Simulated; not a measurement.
# Dielectric response of AgBr (001) films, part 3 of 5

How well do thin rocksalt AgBr (001) films screen a perpendicular field?

Plane-wave DFT, PBE, built-in PAW (the session's first sound run).

So far. Step 8 (Relaxing in the field, 6 atoms, field -0.05 V/Å): The dipole is -0.0397 e·Å, and the gap on the mesh 0.849 eV. Step 9 (Response with the atoms relaxed, 6 atoms, units 3): The induced dipole is that of a conductor 8.63 Å thick.

## 10. Relaxation, 10 atoms, units 5

This step: plane-wave DFT, PBE, built-in PAW.

System of this step: AgBr (001), 5 units. The cell holds 10 atoms: 5 Ag and 5 Br. Cell: a = 4.080 Å, b = 4.080 Å, c = 29.540 Å, α = 90.0°, β = 90.0°, γ = 90.0°. It derives from AgBr (rocksalt AgBr). Vacuum lies along c.

The next thickness, treated alike, so that differences show the interior and the faces cancel.

Contents of input.yaml:

```yaml
crystal:
  lattice:
    - [4.08000613, 0.0, 0.0]
    - [0.0, 4.08000613, 0.0]
    - [0.0, 0.0, 29.54]
  atoms:
    - { symbol: Ag, position: [0.5, 0.5, 0.3046716317] }
    - { symbol: Br, position: [0.0, 0.0, 0.3046716317] }
    - { symbol: Ag, position: [0.0, 0.0, 0.4023358158] }
    - { symbol: Br, position: [0.5, 0.5, 0.4023358158] }
    - { symbol: Ag, position: [0.5, 0.5, 0.5] }
    - { symbol: Br, position: [0.0, 0.0, 0.5] }
    - { symbol: Ag, position: [0.0, 0.0, 0.5976641842] }
    - { symbol: Br, position: [0.5, 0.5, 0.5976641842] }
    - { symbol: Ag, position: [0.5, 0.5, 0.6953283683] }
    - { symbol: Br, position: [0.0, 0.0, 0.6953283683] }
kpoints:
  mp_grid: { grid: [6, 6, 1] }
hamiltonian:
  xc: pbe
scf:
  occupations: { method: fixed }
  convergence: { dr2_threshold: 1.0e-09 }
efield:
  axis: 3
  dipole_correction: true
  ramp_position: 0.97
  ramp_width: 0.06
relax:
  f_tol: 0.003
  max_steps: 100
output:
  write_potential: true
  write_density: true
  volumetric_format: npy
```

Command:

```console
> dft run input.yaml --threads 4 --pin off --max-ram 8192MiB --backend cpu --events-out ev --progress --plain --runs-dir out
```

Numbers of over 12 decimals in the logs are rounded to 6 here.

Log:

```text
[...]
Crystal: 10 atoms, lattice volume = 491.736 Å³
Basis set: ecut = 420 eV, 9611 PW (Γ), exchange–correlation on 60×60×400 points (8 copies of the dense FFT grid, shifted against one another)
Bands: 78, of which v1, the nominal top of the filled ones, is band 65 counted from 1 (64 counted from 0)
Symmetry: 8 space group operations
k-points: 10 of 36
[...]
- { symbol: Br, position: [0, 0.0, 0.296477] }
    - { symbol: Ag, position: [0, 0.0, 0.397038] }
    - { symbol: Br, position: [0.5, 0.5, 0.400502] }
    - { symbol: Ag, position: [0.5, 0.5, 0.500000] }
    - { symbol: Br, position: [0, 0.0, 0.500000] }
    - { symbol: Ag, position: [0, 0.0, 0.602962] }
    - { symbol: Br, position: [0.5, 0.5, 0.599498] }
    - { symbol: Ag, position: [0.5, 0.5, 0.696410] }
    - { symbol: Br, position: [0, 0.0, 0.703523] }
[key lines of the parts left out:]
SCF converged after 6 iterations
Free energy (F): -51871.619244 eV
Fermi energy:    1.158031 eV
Dipole field:    D = -0.000001 V/Å  (p = -0.000001 e·Å, saw-weighted, corrected)
Work function:   Φ+ = 5.3679 eV   Φ− = 5.3679 eV
```

The job ended after 43 s (4 threads of Arm Neoverse V1, shared host; peak memory 1.1 GiB; 2.8 min of CPU time).

Relaxation path:

```tsv
step	energy less that of the first step (eV)	largest force component (eV/Å)
1	0.0000	0.2582
2	-0.0548	0.0525
3	-0.0587	0.0171
4	-0.0589	0.0072
5	-0.0590	0.0007
```

Forces are held to the 8 operations that the run works with; a distortion that breaks them can't arise in this run.

The atoms that moved most (Å):

```tsv
atom	dx	dy	dz	length
Br10	0.000	0.000	0.242	0.242
Br2	0.000	0.000	-0.242	0.242
Ag3	0.000	0.000	-0.156	0.156
Ag7	0.000	0.000	0.156	0.156
Br8	0.000	0.000	0.054	0.054
Br4	0.000	0.000	-0.054	0.054
Ag1	0.000	0.000	-0.032	0.032
Ag9	0.000	0.000	0.032	0.032
```

The relaxation took 5 steps and lowered the energy by 0.059 eV; the largest force on the free atoms ends at 6.5e-4 eV/Å.

The gap is 0.74 eV, with the valence edge 5.37 eV and the conduction edge 4.63 eV under the upper vacuum level.

## 11. The relaxed film, single point, 10 atoms, units 5

The next thickness, treated alike, so that differences show the interior and the faces cancel.

input.yaml, the sections that differ from step 10:

```yaml
crystal:
  lattice:
    - [4.08000613, 0.0, 0.0]
    - [0.0, 4.08000613, 0.0]
    - [0.0, 0.0, 29.54]
  atoms:
    - { symbol: Ag, position: [0.5, 0.5, 0.3035895196] }
    - { symbol: Br, position: [0.0, 0.0, 0.2964765591] }
    - { symbol: Ag, position: [0.0, 0.0, 0.3970382063] }
    - { symbol: Br, position: [0.5, 0.5, 0.4005021943] }
    - { symbol: Ag, position: [0.5, 0.5, 0.5] }
    - { symbol: Br, position: [0.0, 0.0, 0.5000000002] }
    - { symbol: Ag, position: [0.0, 0.0, 0.6029617923] }
    - { symbol: Br, position: [0.5, 0.5, 0.5994978064] }
    - { symbol: Ag, position: [0.5, 0.5, 0.6964104802] }
    - { symbol: Br, position: [0.0, 0.0, 0.7035234415] }
output:
  eigenvalues: true
  write_potential: true
  write_density: true
  volumetric_format: npy
  elf: true
# kpoints, hamiltonian, scf, efield: as in step 10
# relax: removed
```

Log:

```text
[...]
Crystal: 10 atoms, lattice volume = 491.736 Å³
Basis set: ecut = 420 eV, 9611 PW (Γ)
Bands: 78, of which v1, the nominal top of the filled ones, is band 65 counted from 1 (64 counted from 0)
Symmetry: 8 space group operations
k-points: 10 of 36
[...]
k-point 0: bands = [... 61 lower, -0.6317, -0.6317, -0.3417, -0.3127, 1.8986, 2.4405, 2.8955, 3.5093, ... 9 higher]
  k-point 1: bands = [... 61 lower, -0.1093, -0.0748, 0.0390, 0.2613, 2.7973, 3.1228, 3.5378, 3.9896, ... 9 higher]
  k-point 2: bands = [... 61 lower, 0.5780, 0.6793, 0.7164, 0.7891, 4.3514, 4.3814, 4.6903, 5.0057, ... 9 higher]
  k-point 9: bands = [... 61 lower, -0.8137, -0.5570, -0.4917, -0.4143, 2.7309, 3.0740, 3.0828, 3.9270, ... 9 higher]
[key lines of the parts left out:]
SCF converged after 9 iterations
Free energy (F): -51871.619376 eV
Fermi energy:    1.158094 eV
Dipole field:    D = -0.000000 V/Å  (p = -0.000000 e·Å, saw-weighted, corrected)
Work function:   Φ+ = 5.3678 eV   Φ− = 5.3678 eV
```

Elapsed: 14 s, on 4 threads; peak memory 1.2 GiB.

The gap is 0.74 eV, with the valence edge 5.37 eV and the conduction edge 4.63 eV under the upper vacuum level.

## 12. Atoms held, 10 atoms, units 5, field 0.1 V/Å

input.yaml, as its differences from that of step 11:

```diff
@@ -22,3 +22,3 @@
   occupations: { method: fixed }
-  convergence: { dr2_threshold: 1.0e-09 }
+  convergence: { dr2_threshold: 1.0e-10 }
 efield:
@@ -28,4 +28,4 @@
   ramp_width: 0.06
+  amplitude: 0.1
 output:
-  eigenvalues: true
   write_potential: true
@@ -33,2 +33 @@
   volumetric_format: npy
-  elf: true
```

Log:

```text
[...]
Crystal: 10 atoms, lattice volume = 491.736 Å³
Basis set: ecut = 420 eV, 9611 PW (Γ)
Bands: 78, of which v1, the nominal top of the filled ones, is band 65 counted from 1 (64 counted from 0)
Symmetry: 8 space group operations
k-points: 10 of 36
[...]
k-point 0: bands = [... 61 lower, -0.5704, -0.5704, -0.4002, -0.2532, 1.8864, 2.4457, 2.8934, 3.5076, ... 9 higher]
  k-point 1: bands = [... 61 lower, -0.1154, -0.0268, 0.0376, 0.2743, 2.7773, 3.1336, 3.5354, 3.9909, ... 9 higher]
  k-point 2: bands = [... 61 lower, 0.5875, 0.6363, 0.7646, 0.8100, 4.2827, 4.4362, 4.6851, 4.9922, ... 9 higher]
  k-point 9: bands = [... 61 lower, -0.8156, -0.5812, -0.4828, -0.3857, 2.7099, 3.0792, 3.0901, 3.9299, ... 9 higher]
[key lines of the parts left out:]
SCF converged after 12 iterations
Free energy (F): -51871.625022 eV
Fermi energy:    1.174903 eV
Dipole field:    D = 0.041551 V/Å  (p = 0.112915 e·Å, saw-weighted, corrected)
```

Run time: 15 s. Hardware: 4 threads; peak memory 1.2 GiB; 59 s of CPU time.

The dipole is 0.113 e·Å, and the gap on the mesh 0.712 eV.

## 13. Atoms held, 10 atoms, units 5, field -0.1 V/Å

input.yaml, as its differences from that of step 12:

```diff
@@ -28,3 +28,3 @@
   ramp_width: 0.06
-  amplitude: 0.1
+  amplitude: -0.1
 output:
```

Log:

```text
[...]
Crystal: 10 atoms, lattice volume = 491.736 Å³
Basis set: ecut = 420 eV, 9611 PW (Γ)
Bands: 78, of which v1, the nominal top of the filled ones, is band 65 counted from 1 (64 counted from 0)
Symmetry: 8 space group operations
k-points: 10 of 36
[...]
k-point 0: bands = [... 61 lower, -0.5704, -0.5704, -0.4002, -0.2532, 1.8864, 2.4457, 2.8934, 3.5076, ... 9 higher]
  k-point 1: bands = [... 61 lower, -0.1154, -0.0268, 0.0376, 0.2743, 2.7773, 3.1336, 3.5354, 3.9909, ... 9 higher]
  k-point 2: bands = [... 61 lower, 0.5875, 0.6363, 0.7646, 0.8100, 4.2827, 4.4362, 4.6851, 4.9922, ... 9 higher]
  k-point 9: bands = [... 61 lower, -0.8156, -0.5812, -0.4828, -0.3857, 2.7099, 3.0792, 3.0901, 3.9299, ... 9 higher]
[key lines of the parts left out:]
SCF converged after 12 iterations
Free energy (F): -51871.625022 eV
Fermi energy:    1.174902 eV
Dipole field:    D = -0.041551 V/Å  (p = -0.112914 e·Å, saw-weighted, corrected)
```

It took 15 s on 4 threads; peak memory 1.2 GiB.

The dipole is -0.113 e·Å, and the gap on the mesh 0.712 eV.

## 14. Response with the atoms held, 10 atoms, units 5

This step: plane-wave DFT, PBE, built-in PAW; response to a field along the normal, atoms held.

Local field over the applied field, running mean. From the potentials at -0.1 and 0.1 V/Å; running mean over 2.885 Å, taken twice. The local field over applied field by z:

z (Å), local field over applied field and a bar from the least value:
```
        4      0.996 ##############################
        5      0.973 #############################
        6      0.876 ##########################
        7      0.677 ##################
        8      0.433 ##########
        9      0.255 ###
       10      0.182 
       11      0.171 
       12      0.173 
       13      0.175 
       14      0.175 
       15      0.175 
       16      0.175 
       17      0.175 
       18      0.172 
       19      0.172 
       20      0.204 #
       21      0.324 ######
       22      0.543 ##############
       23      0.780 ######################
       24      0.933 ############################
       25      0.989 ##############################
```

The induced dipole is that of a conductor 12.27 Å thick.

## 15. Relaxing in the field, 10 atoms, units 5, field 0.05 V/Å

This step: plane-wave DFT, PBE, built-in PAW.

The same pair of relaxations in the field for this thickness.

input.yaml, as its differences from that of step 13:

```diff
@@ -28,3 +28,6 @@
   ramp_width: 0.06
-  amplitude: -0.1
+  amplitude: 0.05
+relax:
+  f_tol: 0.0006
+  max_steps: 70
 output:
```

Log:

```text
[...]
Crystal: 10 atoms, lattice volume = 491.736 Å³
Basis set: ecut = 420 eV, 9611 PW (Γ), exchange–correlation on 60×60×400 points (8 copies of the dense FFT grid, shifted against one another)
Bands: 78, of which v1, the nominal top of the filled ones, is band 65 counted from 1 (64 counted from 0)
Symmetry: 8 space group operations
k-points: 10 of 36
[...]
- { symbol: Br, position: [0, 0.0, 0.296338] }
    - { symbol: Ag, position: [0, 0.0, 0.397226] }
    - { symbol: Br, position: [0.5, 0.5, 0.400406] }
    - { symbol: Ag, position: [0.5, 0.5, 0.500093] }
    - { symbol: Br, position: [0, 0.0, 0.499855] }
    - { symbol: Ag, position: [0, 0.0, 0.603118] }
    - { symbol: Br, position: [0.5, 0.5, 0.599413] }
    - { symbol: Ag, position: [0.5, 0.5, 0.696518] }
    - { symbol: Br, position: [0, 0.0, 0.703383] }
[key lines of the parts left out:]
SCF converged after 6 iterations
Free energy (F): -51871.620881 eV
Fermi energy:    1.157653 eV
Dipole field:    D = 0.024089 V/Å  (p = 0.065463 e·Å, saw-weighted, corrected)
```

The job ended after 40 s (4 threads; peak memory 1.1 GiB).

Relaxation path:

```tsv
step	energy less that of the first step (eV)	largest force component (eV/Å)
1	0.0000	0.0140
2	-0.0002	0.0050
3	-0.0002	0.0011
4	-0.0002	0.0005
5	-0.0002	0.0003
```

Forces are held to the 8 operations that the run works with; a distortion that breaks them can't arise in this run.

Final coordinates:

```xyz
10
Lattice="4.0800 0.0000 0.0000 0.0000 4.0800 0.0000 0.0000 0.0000 29.5400" Properties=species:S:1:pos:R:3
Ag    2.0400    2.0400    8.9698
Br    0.0000    0.0000    8.7538
Ag    0.0000    0.0000   11.7341
Br    2.0400    2.0400   11.8280
Ag    2.0400    2.0400   14.7727
Br    0.0000    0.0000   14.7657
Ag    0.0000    0.0000   17.8161
Br    2.0400    2.0400   17.7067
Ag    2.0400    2.0400   20.5751
Br    0.0000    0.0000   20.7779
```

The relaxation took 5 steps and lowered the energy by 2.3e-4 eV; the largest force on the free atoms ends at 2.8e-4 eV/Å.

The dipole is 0.0655 e·Å, and the gap on the mesh 0.741 eV.

## 16. Field on, atoms free, 10 atoms, units 5, field -0.05 V/Å

The opposite sign, again from the field-free geometry; the difference of the two cancels what relaxes without a field.

input.yaml, as its differences from that of step 15:

```diff
@@ -28,3 +28,3 @@
   ramp_width: 0.06
-  amplitude: 0.05
+  amplitude: -0.05
 relax:
```

Log:

```text
[...]
Crystal: 10 atoms, lattice volume = 491.736 Å³
Basis set: ecut = 420 eV, 9611 PW (Γ), exchange–correlation on 60×60×400 points (8 copies of the dense FFT grid, shifted against one another)
Bands: 78, of which v1, the nominal top of the filled ones, is band 65 counted from 1 (64 counted from 0)
Symmetry: 8 space group operations
k-points: 10 of 36
[...]
- { symbol: Br, position: [0, 0.0, 0.296617] }
    - { symbol: Ag, position: [0, 0.0, 0.396882] }
    - { symbol: Br, position: [0.5, 0.5, 0.400587] }
    - { symbol: Ag, position: [0.5, 0.5, 0.499907] }
    - { symbol: Br, position: [0, 0.0, 0.500145] }
    - { symbol: Ag, position: [0, 0.0, 0.602774] }
    - { symbol: Br, position: [0.5, 0.5, 0.599594] }
    - { symbol: Ag, position: [0.5, 0.5, 0.696350] }
    - { symbol: Br, position: [0, 0.0, 0.703662] }
[key lines of the parts left out:]
SCF converged after 6 iterations
Free energy (F): -51871.620881 eV
Fermi energy:    1.157653 eV
Dipole field:    D = -0.024089 V/Å  (p = -0.065463 e·Å, saw-weighted, corrected)
```

It took 40 s on 4 threads; peak memory 1.1 GiB.

Relaxation path:

```tsv
step	energy less that of the first step (eV)	largest force component (eV/Å)
1	0.0000	0.0140
2	-0.0002	0.0050
3	-0.0002	0.0011
4	-0.0002	0.0005
5	-0.0002	0.0003
```

The run keeps the 8 symmetry operations that it works with, so distortions that break them were not tested.

The relaxation took 5 steps and lowered the energy by 2.3e-4 eV; the largest force on the free atoms ends at 2.8e-4 eV/Å.

The dipole is -0.0655 e·Å, and the gap on the mesh 0.741 eV.

## 17. Response with the atoms relaxed, 10 atoms, units 5

This step: plane-wave DFT, PBE, built-in PAW; response to a field along the normal, atoms relaxed.

Local field over the applied field, running mean. From the potentials at -0.05 and 0.05 V/Å; running mean over 2.885 Å, taken twice. Table of local field over applied field by z:

z (Å), local field over applied field and a bar from the least value:
```
        4      0.996 ##############################
        5      0.956 #############################
        6      0.804 #########################
        7      0.648 #####################
        8      0.426 ###############
        9      0.264 ###########
       10      0.036 ####
       11     -0.064 ##
       12     -0.099 #
       13      0.032 ####
       14      0.095 ######
       15      0.179 ########
       16      0.052 #####
       17      0.000 ####
       18     -0.133 
       19      0.002 ####
       20      0.088 ######
       21      0.381 ##############
       22      0.506 #################
       23      0.746 #######################
       24      0.869 ###########################
       25      0.985 ##############################
```

The induced dipole is that of a conductor 14.23 Å thick.

## 18. Relaxing the film, 16 atoms, units 8

This step: plane-wave DFT, PBE, built-in PAW.

System of this step: AgBr (001), 8 units. The cell holds 16 atoms: 8 Ag and 8 Br. Cell: a = 4.080 Å, b = 4.080 Å, c = 38.195 Å, α = 90.0°, β = 90.0°, γ = 90.0°. It derives from AgBr (rocksalt AgBr). Vacuum lies along c.

The next thickness, treated alike, so that differences show the interior and the faces cancel.

Contents of input.yaml:

```yaml
crystal:
  lattice:
    - [4.08000613, 0.0, 0.0]
    - [0.0, 4.08000613, 0.0]
    - [0.0, 0.0, 38.195]
  atoms:
    - { symbol: Ag, position: [0.5, 0.5, 0.2356329362] }
    - { symbol: Br, position: [0.0, 0.0, 0.2356329362] }
    - { symbol: Ag, position: [0.0, 0.0, 0.311166383] }
    - { symbol: Br, position: [0.5, 0.5, 0.311166383] }
    - { symbol: Ag, position: [0.5, 0.5, 0.3866998298] }
    - { symbol: Br, position: [0.0, 0.0, 0.3866998298] }
    - { symbol: Ag, position: [0.0, 0.0, 0.4622332766] }
    - { symbol: Br, position: [0.5, 0.5, 0.4622332766] }
    - { symbol: Ag, position: [0.5, 0.5, 0.5377667234] }
    - { symbol: Br, position: [0.0, 0.0, 0.5377667234] }
    - { symbol: Ag, position: [0.0, 0.0, 0.6133001702] }
    - { symbol: Br, position: [0.5, 0.5, 0.6133001702] }
    - { symbol: Ag, position: [0.5, 0.5, 0.688833617] }
    - { symbol: Br, position: [0.0, 0.0, 0.688833617] }
    - { symbol: Ag, position: [0.0, 0.0, 0.7643670638] }
    - { symbol: Br, position: [0.5, 0.5, 0.7643670638] }
kpoints:
  mp_grid: { grid: [6, 6, 1] }
hamiltonian:
  xc: pbe
scf:
  occupations: { method: fixed }
  convergence: { dr2_threshold: 1.0e-09 }
efield:
  axis: 3
  dipole_correction: true
  ramp_position: 0.97
  ramp_width: 0.06
relax:
  f_tol: 0.003
  max_steps: 100
output:
  write_potential: true
  write_density: true
  volumetric_format: npy
```

Log:

```text
[...]
Crystal: 16 atoms, lattice volume = 635.811 Å³
Basis set: ecut = 420 eV, 12471 PW (Γ), exchange–correlation on 60×60×512 points (8 copies of the dense FFT grid, shifted against one another)
Bands: 125, of which v1, the nominal top of the filled ones, is band 104 counted from 1 (103 counted from 0)
Symmetry: 8 space group operations
k-points: 10 of 36
[...]
- { symbol: Ag, position: [0.5, 0.5, 0.539407] }
    - { symbol: Br, position: [0, 0.0, 0.538546] }
    - { symbol: Ag, position: [0, 0.0, 0.615499] }
    - { symbol: Br, position: [0.5, 0.5, 0.616899] }
    - { symbol: Ag, position: [0.5, 0.5, 0.696492] }
    - { symbol: Br, position: [0, 0.0, 0.693167] }
    - { symbol: Ag, position: [0, 0.0, 0.768085] }
    - { symbol: Br, position: [0.5, 0.5, 0.773908] }
[key lines of the parts left out:]
SCF converged after 6 iterations
Free energy (F): -82994.712745 eV
Fermi energy:    2.679959 eV
Dipole field:    D = -0.000001 V/Å  (p = -0.000002 e·Å, saw-weighted, corrected)
Work function:   Φ+ = 5.3877 eV   Φ− = 5.3877 eV
```

Elapsed: 2.1 min, on 4 threads; peak memory 1.9 GiB.

Step by step:

```tsv
step	energy less that of the first step (eV)	largest force component (eV/Å)
1	0.0000	0.2582
2	-0.0627	0.0697
3	-0.0776	0.0153
4	-0.0799	0.0109
5	-0.0801	0.0044
6	-0.0801	0.0010
```

The run keeps the 8 symmetry operations that it works with, so distortions that break them were not tested.

The atoms that moved most (Å):

```tsv
atom	dx	dy	dz	length
Br16	0.000	0.000	0.364	0.364
Br2	0.000	0.000	-0.364	0.364
Ag13	0.000	0.000	0.293	0.293
Ag3	0.000	0.000	-0.293	0.293
Br4	0.000	0.000	-0.166	0.166
Br14	0.000	0.000	0.166	0.166
Ag1	0.000	0.000	-0.142	0.142
Ag15	0.000	0.000	0.142	0.142
```

Running mean over 2.885 Å of the planar mean; the ramp of the sawtooth is left out. Electron's electrostatic potential energy less the highest filled level against z:

z (Å), electron's electrostatic potential energy less the highest filled level (eV) and a bar from the least value:
```
        4       5.39 ##############################
        6       5.25 ##############################
        8      -2.10 ###
       10      -2.67 #
       12      -2.89 
       14      -2.71 #
       16      -2.50 #
       18      -2.85 
       20      -2.79 
       22      -2.49 #
       24      -2.80 
       26      -2.81 
       28      -2.66 #
       30      -2.48 #
       32       5.14 #############################
       34       5.39 ##############################
```

The relaxation took 6 steps and lowered the energy by 0.080 eV; the largest force on the free atoms ends at 0.0010 eV/Å.

The gap is 0.70 eV, with the valence edge 5.39 eV and the conduction edge 4.68 eV under the upper vacuum level.

## 19. The series together

Times are for 4 threads of Arm Neoverse V1, shared host. The series side by side:

```tsv
no.	units	gap by band count (eV)	ionisation energy, upper face (eV)	electron affinity, upper face (eV)	time	memory (GiB)
1	3	0.8500	5.405	4.555	15 s	0.74
2	5	0.7406	5.368	4.627	43 s	1.1
3	8	0.7045	5.388	4.683	2.1 min	1.9
```

The valence density, planar mean (3) oscillates, so the rows of the table below give means over windows of 1 Å about each position, cut where the curve ends. Its maxima inside the range that stand out by 2 % of the span (Å: e/Å³): 9.1: 1.37, 11.9: 1.38, 14.7: 1.37. Its minima: 10.4: 0.0687, 13.4: 0.0687.

The runs together. Table of valence density, planar mean by z; means over each step:

```tsv
z (Å)	3 (e/Å³)	5 (e/Å³)	8 (e/Å³)
5	3.1e-5	4.0e-5	5.6e-5
6	6.2e-4	8.0e-4	0.00113
7	0.0128	0.0168	0.0240
8	0.242	0.288	0.378
9	1.10	1.08	1.04
10	0.214	0.188	0.143
11	0.317	0.452	0.603
12	1.08	0.980	0.854
13	0.169	0.131	0.107
14	0.410	0.428	0.527
15	1.01	1.00	0.927
16	0.128	0.133	0.113
17	0.00621	0.404	0.619
18	3.1e-4	1.02	0.842
19	1.6e-5	0.140	0.104
20	0	0.611	0.616
21	0	0.840	0.847
22	0	0.0828	0.105
23	0	0.00407	0.713
```

(Part 3 of 5 ends here.)

[Logs are printed without paths, hosts, clocks, repeated set-up lines and the standing remarks that a program may print on its own settings, such as how far it seeks lower states.]

[Hosts, paths, dates, database ids (printed as entryN), source tags and the programs' standing remarks are cut or masked in the printed files.]

[Maps of the electrostatic potential energy from the program leave out the sawtooth potential of an applied field or a dipole correction, so their vacuum need not be flat; planar profiles and work functions include it.]
